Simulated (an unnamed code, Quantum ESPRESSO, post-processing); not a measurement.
# puckered PAs, 1 layer: capacitance across a vacuum gap, part 4 of 5

How does the Fermi level of puckered PAs, 1 layer move as charge is added against a counter-electrode?

Quantum ESPRESSO 7.5; plane-wave DFT, LDA, GBRV ultrasoft pseudopotentials; geometry by the unnamed code with PAW datasets.

So far. Step 6 (SCF with pw.x: charge 0.0246 e): The electrode's potential over the Fermi level goes from 4.647 to 6.117 eV, the far face's from 4.648 to 5.090 eV. The neutral sheet has a gap, in which the smearing places the Fermi level. Step 7 (Self-consistent run: charge 0.0492 e): The electrode's potential over the Fermi level goes from 6.117 to 7.208 eV, the far face's from 5.090 to 5.141 eV.

## (8) Ground state: charge 0.0985 e

q5.in reads:

```
&control
  prefix = 'q5'
  outdir = './out'
  pseudo_dir = './pseudo'
  calculation = 'scf'
  tprnfor = .true.
/
&system
  ibrav = 0
  nat = 4
  ntyp = 2
  ecutwfc = 40
  ecutrho = 200
  occupations = 'smearing'
  smearing = 'fd'
  degauss = 0.004
  assume_isolated = 'esm'
  esm_bc = 'bc3'
  tot_charge = 0.0985
/
&electrons
  conv_thr = 1e-08
  mixing_beta = 0.4
  electron_maxstep = 120
  mixing_mode = 'local-TF'
  startingpot = 'file'
/
ATOMIC_SPECIES
  P   30.9738  p_lda_v1.5.uspp.F.UPF
  As  74.9216  as_lda_v1.uspp.F.UPF
CELL_PARAMETERS angstrom
  4.69217240104725 -0.00000000000000 -0.00000000000000
  -0.00000000000000 3.50033504501964 -0.00000000000000
  -0.00000000000000 -0.00000000000000 18.36000000000000
ATOMIC_POSITIONS crystal
  P   0.079324063225 0.000000000000 0.104063887042
  As  0.420675035191 0.500000000000 0.099468471117
  As  0.920675792308 0.000000000000 0.227328914504
  P   0.579325109275 0.500000000000 0.222733432541
K_POINTS automatic
  16 20 1 0 0 0
```

Started as:

```
$ cp -r out/q4.save out/q5.save
$ OMP_NUM_THREADS=1 mpirun -n 4 pw.x -nk 4 -in q5.in > q5.out
```

What it wrote:

```text
[banner, memory and clock lines left out]
Program PWSCF v.7.5 starts
[...]
Message from routine setup:
[...]
number of electrons       =        19.90
     number of Kohn-Sham states=           14
     kinetic-energy cutoff     =      40.0000  Ry
     charge density cutoff     =     200.0000  Ry
[...]
number of k points=    99  Fermi-Dirac smearing, width (Ry)=  0.0040
[...]
Dense  grid:    97015 G-vectors     FFT dimensions: (  40,  30, 160)
[...]
The initial density is read from file :
[...]
negative rho (up, down):  3.999E-04 0.000E+00
     Starting wfcs are   16 randomized atomic wfcs
[...]
negative rho (up, down):  4.466E-04 0.000E+00
[...]
estimated scf accuracy    <       0.05365335 Ry
[...]
negative rho (up, down):  2.461E-03 0.000E+00
[...]
estimated scf accuracy    <       0.03206660 Ry
[...]
negative rho (up, down):  2.460E-03 0.000E+00
[...]
estimated scf accuracy    <       0.00183399 Ry
[...]
negative rho (up, down):  1.081E-03 0.000E+00
[...]
estimated scf accuracy    <       0.02412677 Ry
[...]
negative rho (up, down):  3.899E-04 0.000E+00
[...]
estimated scf accuracy    <       0.00179717 Ry
[...]
negative rho (up, down):  1.341E-05 0.000E+00
[...]
estimated scf accuracy    <       0.00061365 Ry
[...]
negative rho (up, down):  1.306E-05 0.000E+00
[...]
estimated scf accuracy    <       0.00098550 Ry
[...]
negative rho (up, down):  3.040E-05 0.000E+00
[...]
estimated scf accuracy    <       0.00075405 Ry
[...]
negative rho (up, down):  1.370E-04 0.000E+00
[...]
estimated scf accuracy    <       0.00013115 Ry
[...]
negative rho (up, down):  1.308E-04 0.000E+00
[...]
estimated scf accuracy    <       0.00001469 Ry
[...]
negative rho (up, down):  1.233E-04 0.000E+00
[...]
estimated scf accuracy    <       0.00005047 Ry
[...]
negative rho (up, down):  3.356E-04 0.000E+00
[...]
estimated scf accuracy    <       0.00003823 Ry
[...]
negative rho (up, down):  3.408E-04 0.000E+00
[...]
estimated scf accuracy    <       0.00008101 Ry
[...]
negative rho (up, down):  3.642E-04 0.000E+00
[...]
estimated scf accuracy    <       0.00003525 Ry
[...]
negative rho (up, down):  3.683E-04 0.000E+00
[...]
estimated scf accuracy    <       0.00000530 Ry
[...]
negative rho (up, down):  3.659E-04 0.000E+00
[...]
estimated scf accuracy    <       0.00000133 Ry
[...]
negative rho (up, down):  3.590E-04 0.000E+00
[...]
estimated scf accuracy    <       0.00000092 Ry
[...]
negative rho (up, down):  3.848E-04 0.000E+00
[...]
estimated scf accuracy    <       0.00000117 Ry
[...]
negative rho (up, down):  4.192E-04 0.000E+00
[...]
estimated scf accuracy    <       0.00000046 Ry
[...]
negative rho (up, down):  4.088E-04 0.000E+00
[...]
estimated scf accuracy    <       0.00000033 Ry
[...]
negative rho (up, down):  4.173E-04 0.000E+00
[...]
estimated scf accuracy    <       0.00000150 Ry
[...]
negative rho (up, down):  4.327E-04 0.000E+00
[...]
estimated scf accuracy    <       0.00000148 Ry
[...]
negative rho (up, down):  4.315E-04 0.000E+00
[...]
estimated scf accuracy    <       0.00000165 Ry
[...]
negative rho (up, down):  4.310E-04 0.000E+00
[...]
estimated scf accuracy    <       0.00000241 Ry
[...]
negative rho (up, down):  4.055E-04 0.000E+00
[...]
estimated scf accuracy    <       0.00000157 Ry
[...]
negative rho (up, down):  3.950E-04 0.000E+00
[...]
estimated scf accuracy    <       0.00000042 Ry
[...]
negative rho (up, down):  4.064E-04 0.000E+00
[...]
estimated scf accuracy    <       0.00000105 Ry
[...]
negative rho (up, down):  4.022E-04 0.000E+00
[...]
estimated scf accuracy    <       0.00000038 Ry
[...]
negative rho (up, down):  4.080E-04 0.000E+00
[...]
estimated scf accuracy    <       0.00000007 Ry
[...]
negative rho (up, down):  4.084E-04 0.000E+00
[...]
estimated scf accuracy    <       0.00000034 Ry
[...]
negative rho (up, down):  4.088E-04 0.000E+00
[...]
estimated scf accuracy    <       0.00000006 Ry
[...]
negative rho (up, down):  4.131E-04 0.000E+00
[...]
the Fermi energy is    -9.3672 ev
!    total energy              =    -110.62231219 Ry
     estimated scf accuracy    <          4.7E-09 Ry
     smearing contrib. (-TS)   =      -0.00051319 Ry
     internal energy E=F+TS    =    -110.62179900 Ry
[...]
one-electron contribution =   -1749.01853576 Ry
     hartree contribution      =     873.00154794 Ry
     xc contribution           =     -73.76685354 Ry
     ewald contribution        =     839.16204236 Ry
     convergence has been achieved in  32 iterations
     negative rho (up, down):  4.131E-04 0.000E+00
[...]
Total force =     0.017268     Total SCF correction =     0.000174
[...]
```

This step gave:

* Fermi energy: -9.367 eV
* vacuum line at the lower end of the cell, over the Fermi level: 5.195 eV
* slope of the potential above: 1.082 eV/Å
* vacuum line at the upper end of the cell, over the Fermi level: 9.364 eV

The electrode's potential over the Fermi level goes from 7.208 to 9.364 eV, the far face's from 5.141 to 5.195 eV.

Gauss's law asks for a slope of 180.95 q/A = 1.085 eV/Å in the gap; the run gives 1.082.

Each curve counts from the Fermi level of its own run.

The potential energy (potential at -0.0492 e) oscillates, so the rows of the table below give means over windows of 1 Å about each position, cut where the curve ends. Its maxima inside the range that stand out by 2 % of the span (Å: eV): 1.8: 8.75, 3.0: -0.0108, 4.2: 8.77, 6.2: 3.64. Its minima: 1.1: -1.94, 2.4: -4.59, 3.6: -4.69, 4.8: -2.13.

The runs together. Potential energy against z; means over each step:

| z (Å) | potential at -0.0492 e (eV) | potential at -0.0246 e (eV) | potential at 0 e (eV) | potential at 0.0246 e (eV) | potential at 0.0492 e (eV) | potential at 0.0985 e (eV) |
| --- | --- | --- | --- | --- | --- | --- |
| -9 | 4.22 | 4.24 | 4.65 | 5.09 | 5.14 | 5.20 |
| -8 | 4.22 | 4.24 | 4.65 | 5.09 | 5.14 | 5.20 |
| -7 | 4.22 | 4.24 | 4.65 | 5.09 | 5.14 | 5.20 |
| -6 | 4.22 | 4.24 | 4.65 | 5.09 | 5.14 | 5.20 |
| -5 | 4.22 | 4.24 | 4.65 | 5.09 | 5.14 | 5.20 |
| -4 | 4.22 | 4.24 | 4.65 | 5.09 | 5.14 | 5.20 |
| -3 | 4.22 | 4.24 | 4.65 | 5.09 | 5.14 | 5.20 |
| -2 | 4.22 | 4.24 | 4.65 | 5.09 | 5.14 | 5.19 |
| -1 | 4.20 | 4.22 | 4.63 | 5.07 | 5.12 | 5.18 |
| 0 | 3.87 | 3.90 | 4.31 | 4.75 | 4.80 | 4.85 |
| 1 | 0.778 | 0.812 | 1.23 | 1.67 | 1.72 | 1.77 |
| 2 | 3.35 | 3.39 | 3.81 | 4.26 | 4.31 | 4.36 |
| 3 | -1.60 | -1.55 | -1.12 | -0.680 | -0.626 | -0.568 |
| 4 | 3.33 | 3.37 | 3.81 | 4.26 | 4.33 | 4.40 |
| 5 | 0.718 | 0.788 | 1.25 | 1.73 | 1.83 | 1.97 |
| 6 | 3.51 | 3.71 | 4.31 | 4.95 | 5.20 | 5.67 |
| 7 | 3.36 | 3.79 | 4.63 | 5.51 | 6.02 | 6.99 |
| 8 | 2.84 | 3.54 | 4.65 | 5.80 | 6.57 | 8.09 |
| 9 | 2.42 | 3.33 | 4.65 | 6.01 | 6.99 | 8.94 |

## (9) Potential against charge, and the capacitance

Table of electrode's potential less the Fermi level by charge of the slab:

| charge of the slab (1e13 e/cm²) | electrode's potential less the Fermi level (eV) |
| --- | --- |
| -3.00 | 2.21 |
| -1.50 | 3.22 |
| 0.00 | 4.65 |
| 1.50 | 6.12 |
| 3.00 | 7.21 |
| 6.00 | 9.36 |

Slopes between neighbouring charges; a slope that includes zero charge spans the gap. The differential capacitance by charge of the slab:

| charge of the slab (1e13 e/cm²) | differential capacitance (μF/cm²) |
| --- | --- |
| -2.25 | 2.36 |
| -0.75 | 1.69 |
| 0.75 | 1.63 |
| 2.25 | 2.20 |
| 4.50 | 2.23 |

## (10) SCF with pw.x: between two electrodes with a field of 0.004 Ry/bohr

bc2 puts electrodes at both ends of the cell; esm_efield times the cell length sets the bias between them, and the slab stays neutral.

bc2.in reads:

```
&control
  prefix = 'bc2'
  outdir = './out'
  pseudo_dir = './pseudo'
  calculation = 'scf'
  tprnfor = .true.
/
&system
  ibrav = 0
  nat = 4
  ntyp = 2
  ecutwfc = 40
  ecutrho = 200
  occupations = 'smearing'
  smearing = 'fd'
  degauss = 0.004
  assume_isolated = 'esm'
  esm_bc = 'bc2'
  esm_efield = 0.004
/
&electrons
  conv_thr = 1e-07
  mixing_beta = 0.4
  electron_maxstep = 120
  mixing_mode = 'local-TF'
/
ATOMIC_SPECIES
  P   30.9738  p_lda_v1.5.uspp.F.UPF
  As  74.9216  as_lda_v1.uspp.F.UPF
CELL_PARAMETERS angstrom
  4.69217240104725 -0.00000000000000 -0.00000000000000
  -0.00000000000000 3.50033504501964 -0.00000000000000
  -0.00000000000000 -0.00000000000000 18.36000000000000
ATOMIC_POSITIONS crystal
  P   0.079324063225 0.000000000000 -0.059334805768
  As  0.420675035191 0.500000000000 -0.063930221694
  As  0.920675792308 0.000000000000 0.063930221694
  P   0.579325109275 0.500000000000 0.059334739731
K_POINTS automatic
  16 20 1 0 0 0
```

Started as:

```
$ OMP_NUM_THREADS=1 mpirun -n 4 pw.x -nk 4 -in bc2.in > bc2.out
```

What it wrote:

```text
[banner, memory and clock lines left out]
Program PWSCF v.7.5 starts
[citation notice left out]

[...]
Message from routine setup:
[...]
bravais-lattice index     =            0
     lattice parameter (alat)  =       8.8669  a.u.
     unit-cell volume          =    2034.9458 (a.u.)^3
     number of atoms/cell      =            4
     number of atomic types    =            2
     number of electrons       =        20.00
     number of Kohn-Sham states=           14
     kinetic-energy cutoff     =      40.0000  Ry
     charge density cutoff     =     200.0000  Ry
     scf convergence threshold =      1.0E-07
     mixing beta               =       0.4000
     number of iterations used =            8  local-TF  mixing
     Exchange-correlation= SLA  PZ   NOGX NOGC
                           (   1   1   0   0   0   0   0)

     Effective Screening Medium Method
     Boundary Conditions: Metal-Slab-Metal
     total charge in unit cell        =   0.0000
     field strength                   =   0.0040 Ry/a.u.
     grid points for fit at edges     =        4

[...]
PseudoPot. # 1 for P  read from file:
     ./pseudo/p_lda_v1.5.uspp.F.UPF
     Pseudo is Ultrasoft + core correction, Zval =  5.0
     Generated by new atomic code, or converted to UPF format
     Using radial grid of  903 points,  6 beta functions with:
                l(1) =   0
                l(2) =   0
                l(3) =   1
                l(4) =   1
                l(5) =   2
                l(6) =   2
     Q(r) pseudized with  8 coefficients,  rinner =    1.300   1.300   1.300
                                                       1.300   1.300

     PseudoPot. # 2 for As read from file:
     ./pseudo/as_lda_v1.uspp.F.UPF
     Pseudo is Ultrasoft + core correction, Zval =  5.0
     Generated by new atomic code, or converted to UPF format
     Using radial grid of  875 points,  6 beta functions with:
                l(1) =   0
                l(2) =   0
                l(3) =   1
                l(4) =   1
                l(5) =   2
                l(6) =   2
     Q(r) pseudized with  8 coefficients,  rinner =    1.300   1.300   1.300
                                                       1.300   1.300

     atomic species   valence    mass     pseudopotential
     P                 5.00    30.97380     P ( 1.00)
     As                5.00    74.92160     As( 1.00)

      2 Sym. Ops. (no inversion) found ( 2 have fractional translation)

[...]
number of k points=    99  Fermi-Dirac smearing, width (Ry)=  0.0040
[...]
Dense  grid:    97015 G-vectors     FFT dimensions: (  40,  30, 160)

     Smooth grid:    69567 G-vectors     FFT dimensions: (  36,  30, 144)

     Initial potential from superposition of free atoms

     starting charge      19.9993, renormalised to      20.0000

     negative rho (up, down):  1.527E-04 0.000E+00
     Starting wfcs are   16 randomized atomic wfcs

     Self-consistent Calculation

     iteration #  1     ecut=    40.00 Ry     beta= 0.40
     Davidson diagonalization with overlap
     ethr =  1.00E-02,  avg # of iterations =  3.4

     Threshold (ethr) on eigenvalues was too large:
     Diagonalizing with lowered threshold

     Davidson diagonalization with overlap
     ethr =  4.75E-04,  avg # of iterations =  7.9

     negative rho (up, down):  1.352E-05 0.000E+00

     total energy              =    -110.66287027 Ry
     estimated scf accuracy    <       0.06713693 Ry

     iteration #  2     ecut=    40.00 Ry     beta= 0.40
[...]
negative rho (up, down):  2.463E-08 0.000E+00

[...]
total energy              =    -110.65695548 Ry
     estimated scf accuracy    <       0.03405366 Ry

     iteration #  3     ecut=    40.00 Ry     beta= 0.40
[...]
total energy              =    -110.66563973 Ry
     estimated scf accuracy    <       0.00281669 Ry

     iteration #  4     ecut=    40.00 Ry     beta= 0.40
[...]
c_bands:  2 eigenvalues not converged
     c_bands:  2 eigenvalues not converged
     c_bands:  2 eigenvalues not converged
[...]
total energy              =    -110.67521724 Ry
     estimated scf accuracy    <       0.00423291 Ry

     iteration #  5     ecut=    40.00 Ry     beta= 0.40
[...]
c_bands:  1 eigenvalues not converged
     c_bands:  1 eigenvalues not converged
[...]
total energy              =    -110.67511947 Ry
     estimated scf accuracy    <       0.00344042 Ry

     iteration #  6     ecut=    40.00 Ry     beta= 0.40
[...]
total energy              =    -110.67437143 Ry
     estimated scf accuracy    <       0.00295304 Ry

[...]
iteration # 28     ecut=    40.00 Ry     beta= 0.40
[...]
negative rho (up, down):  3.855E-04 0.000E+00

[...]
total energy              =    -110.67463066 Ry
     estimated scf accuracy    <       0.00000023 Ry

     iteration # 29     ecut=    40.00 Ry     beta= 0.40
[...]
negative rho (up, down):  3.848E-04 0.000E+00

[...]
total energy              =    -110.67463073 Ry
     estimated scf accuracy    <       0.00000013 Ry

     iteration # 30     ecut=    40.00 Ry     beta= 0.40
[...]
negative rho (up, down):  3.823E-04 0.000E+00

[...]
total energy              =    -110.67463099 Ry
     estimated scf accuracy    <       0.00000011 Ry

     iteration # 31     ecut=    40.00 Ry     beta= 0.40
[...]
negative rho (up, down):  3.853E-04 0.000E+00

[...]
End of self-consistent calculation

          k = 0.0000 0.0000 0.0000 (  8637 PWs)   bands (ev):

   -18.4416 -16.2236 -13.1361  -9.6000  -9.0556  -8.1194  -7.0040  -5.6841
    -5.4287  -4.1256  -3.2918  -2.2997  -1.6133  -0.8791

          k = 0.0000 0.0670 0.0000 (  8675 PWs)   bands (ev):

   -18.4153 -16.1964 -13.1545  -9.6255  -9.0415  -8.0957  -7.1507  -5.6718
    -5.5855  -4.1404  -3.2669  -2.0673  -1.4216  -1.0337

[...]
the Fermi energy is    -3.7036 ev

!    total energy              =    -110.67463081 Ry
     estimated scf accuracy    <       0.00000006 Ry
     smearing contrib. (-TS)   =      -0.00000083 Ry
     internal energy E=F+TS    =    -110.67462998 Ry

     The total energy is F=E-TS. E is the sum of the following terms:
     one-electron contribution =   -1238.70190751 Ry
     hartree contribution      =     621.58420610 Ry
     xc contribution           =     -73.82678571 Ry
     ewald contribution        =     580.26985714 Ry

     convergence has been achieved in  31 iterations

     negative rho (up, down):  3.853E-04 0.000E+00

     Forces acting on atoms (cartesian axes, Ry/au):

     atom    1 type  1   force =     0.00345373    0.00000000    0.00846194
     atom    2 type  2   force =    -0.00343643    0.00000000    0.00931285
     atom    3 type  2   force =    -0.00377025    0.00000000   -0.00974626
     atom    4 type  1   force =     0.00375295    0.00000000   -0.00800047

     Total force =     0.019219     Total SCF correction =     0.000643

[...]
```

Hardware: 4 MPI ranks.

Numbers from this step:

- Fermi energy: -3.704 eV
- slope of the potential below: -0.1393 eV/Å
- vacuum line at the lower end of the cell, over the Fermi level: 5.592 eV
- slope of the potential above: -0.1394 eV/Å
- vacuum line at the upper end of the cell, over the Fermi level: 3.703 eV

The potential energy, planar mean oscillates, so the rows of the table below give means over windows of 1.26 Å about each position, cut where the curve ends. Its maxima inside the range that stand out by 2 % of the span (Å: eV): -1.3: 9.18, 0.0: 0.470, 1.3: 9.16, 3.7: 4.44. Its minima: -1.8: -1.56, -0.6: -4.19, 0.6: -4.20, 1.8: -1.58.

Electrostatic potential energy of an electron; zero at the Fermi level, which the smearing puts inside the gap. Table of potential energy, planar mean by z; means over each step:

z (Å), potential energy, planar mean (eV) and a bar from the least value:
```
    -8.55       5.50 ##############################
    -7.29       5.33 #############################
    -6.03       5.15 ############################
    -4.77       4.98 ############################
    -3.51       4.72 ##########################
    -2.25       1.96 ##############
    -0.99       2.99 ##################
     0.27      -1.02 
     1.53       3.69 ######################
     2.79       3.82 ######################
     4.05       4.40 #########################
     5.31       4.24 ########################
     6.57       4.07 #######################
     7.83       3.89 #######################
```

The set field of 0.103 V/Å over 18.4 Å is a bias of 1.89 V; the two ends of the cell differ by 1.89 eV. The slope in the vacuum is 0.139 eV/Å in size, more than the set field, because the slab carries little of the drop.

[end of part 4 of 5]

[Logs are printed without paths, hosts, clocks, repeated set-up lines and the standing remarks that a program may print on its own settings, such as how far it seeks lower states.]

[Hosts, paths, dates, database ids (printed as entryN), source tags and the programs' standing remarks are cut or masked in the printed files.]

[Maps of the electrostatic potential energy from the unnamed code leave out the sawtooth potential of an applied field or a dipole correction, so their vacuum need not be flat; planar profiles and work functions include it.]
